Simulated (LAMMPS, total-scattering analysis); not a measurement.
# Fe85P15: a series in pressure

Each member is made by classical molecular dynamics (LAMMPS) with the EAM Fe-P potential (Ackland et al., J. Phys.: Condens. Matter 16, S2629 (2004)), with about 600 atoms, cooled at 50 K/ps (100 K/ps at least while the volume is held), and sampled at 2030 K. Composition: Fe 85.2, P 14.8 atom %.

S(Q) is the Faber–Ziman total, Σ ci cj fi fj (Sij − 1)/⟨f⟩² + 1. Below 4 Å⁻¹ the partials are summed on each cell's reciprocal vectors and folded with a narrow Gaussian, which lowers sharp peaks; above it they are tapered transforms of g(r). X-rays take neutral-atom form factors, neutrons coherent lengths (Fe 9.45, P 5.13 fm). G(r) = 4πrρ₀[g(r) − 1] carries the resolution of a Lorch-windowed transform up to 30 Å⁻¹. The patterns are simulated, not measured. An empirical potential describes the real material only near what it was fitted to; melting points and liquid densities can be off by several percent.

```csv
pressure (GPa),state,density (g/cm³),first clear X-ray maximum (Å⁻¹),its height (X-ray),first clear neutron maximum (Å⁻¹),its height (neutron),Fe–P (Å),P around Fe,Fe–Fe (Å)
0,liquid,5.880,2.98,2.16,2.98,2.15,2.31,1.07,2.49
5,liquid,6.589,3.04,2.40,3.04,2.39,2.34,1.42,2.44
10,liquid,7.051,3.08,2.60,3.08,2.60,2.32,1.59,2.44
40,viscous,8.515,3.26,3.45,3.26,3.44,2.21,1.95,2.33
```

The X-ray S(Q):

```csv
Q (Å⁻¹),0,5,10,40
0.8,0.25,0.11,0.05,0.01
1.1,0.12,0.09,0.05,0.01
1.4,0.08,0.06,0.05,0.01
1.7,0.10,0.07,0.05,0.02
2.0,0.18,0.12,0.10,0.05
2.3,0.40,0.29,0.23,0.10
2.6,0.99,0.81,0.67,0.29
2.9,2.09,2.09,1.91,1.00
3.2,1.79,2.06,2.35,3.28
3.5,1.08,1.15,1.23,1.93
3.8,0.75,0.74,0.72,0.80
4.1,0.65,0.63,0.60,0.48
4.4,0.68,0.63,0.60,0.56
4.7,0.85,0.79,0.74,0.55
5.0,1.05,1.02,1.00,0.76
5.3,1.18,1.18,1.19,1.12
5.6,1.17,1.19,1.21,1.29
5.9,1.09,1.13,1.14,1.20
6.2,1.01,1.04,1.07,1.13
6.5,0.95,0.96,0.98,1.13
6.8,0.93,0.92,0.91,1.00
7.1,0.94,0.92,0.90,0.85
7.4,0.96,0.94,0.92,0.82
7.7,0.99,0.98,0.97,0.87
8.0,1.02,1.02,1.02,0.96
```

The density rises by 45 % over the series, and the first clear X-ray maximum moves from 2.98 to 3.26 Å⁻¹. The Fe–P distance goes from 2.31 to 2.21 Å: it shortens under load.

Wall times in the study that this comes from, which may hold more runs than are used here (LAMMPS, Fe511P89, 600 atoms), all on 1 thread of Intel Xeon Platinum 8259CL at 2.50GHz (Skylake/Cascade Lake), shared host:

| run | wall time |
| --- | --- |
| dynamics of 15698 steps in all | 21 s |
| dynamics of 15688 steps in all | 23 s |
| dynamics of 15700 steps in all | 23 s |
| dynamics of 15705 steps in all | 26 s |

[Logs are printed without paths, hosts, clocks, repeated set-up lines and the standing remarks that a program may print on its own settings, such as how far it seeks lower states.]
